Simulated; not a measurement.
Records of electronic-structure calculations.

**How much does Al in Cu(111), 2x2 scatter?**

The cell holds 44 atoms: 43 Cu and 1 Al. Cell: a = 5.112 Å, b = 5.112 Å, c = 23.005 Å, α = 86.8°, β = 93.2°, γ = 120.0°. It derives from Cu. Regions: lead, 24 atoms (24 Cu); scattering region, 20 atoms (19 Cu and 1 Al). The structure is stacked along c, and the current runs across the ab planes.

| Item | Value |
| --- | --- |
| method | plane-wave DFT, PBE, PAW files; relaxation with the lead's layers held; PAW set soft_1 (and 2 further levels or steps) |
| program | unnamed code |
| settings of one run | cutoff 420 eV, 5×5×1 k-mesh, Fermi-Dirac occupations, smearing width 0.1 eV, face Cu(111), defect Al, site substitutional, lateral cell 2x2, PAW set soft 1 |
| cost | 3 runs, 11 min in all on 4 threads of Arm Neoverse V2, shared host (the runs of this entry) |
| share of channels that pass, rigid | 0.933 |
| area resistance, rigid | 0.0666 fΩ m² |
| resistivity per at.% from the area resistance, times 3/4, rigid | 0.958 µΩ cm |
| share of channels that pass, relaxed | 0.916 |
| area resistance, relaxed | 0.0830 fΩ m² |
| resistivity per at.% from the area resistance, times 3/4, relaxed | 1.19 µΩ cm |

The plane of defects adds 0.083 fΩ m². Scaled to one atomic per cent that is 1.6 µΩ cm as it stands and 1.2 with the factor 3/4 for isotropic scattering on a spherical Fermi surface. These are rough estimates of the dilute value, not bounds. One Al in each 2x2 cell reflects 8.4 % of the lead's channels.

[Hosts, paths, dates, database ids (printed as entryN), source tags and the programs' standing remarks are cut or masked in the printed files.]
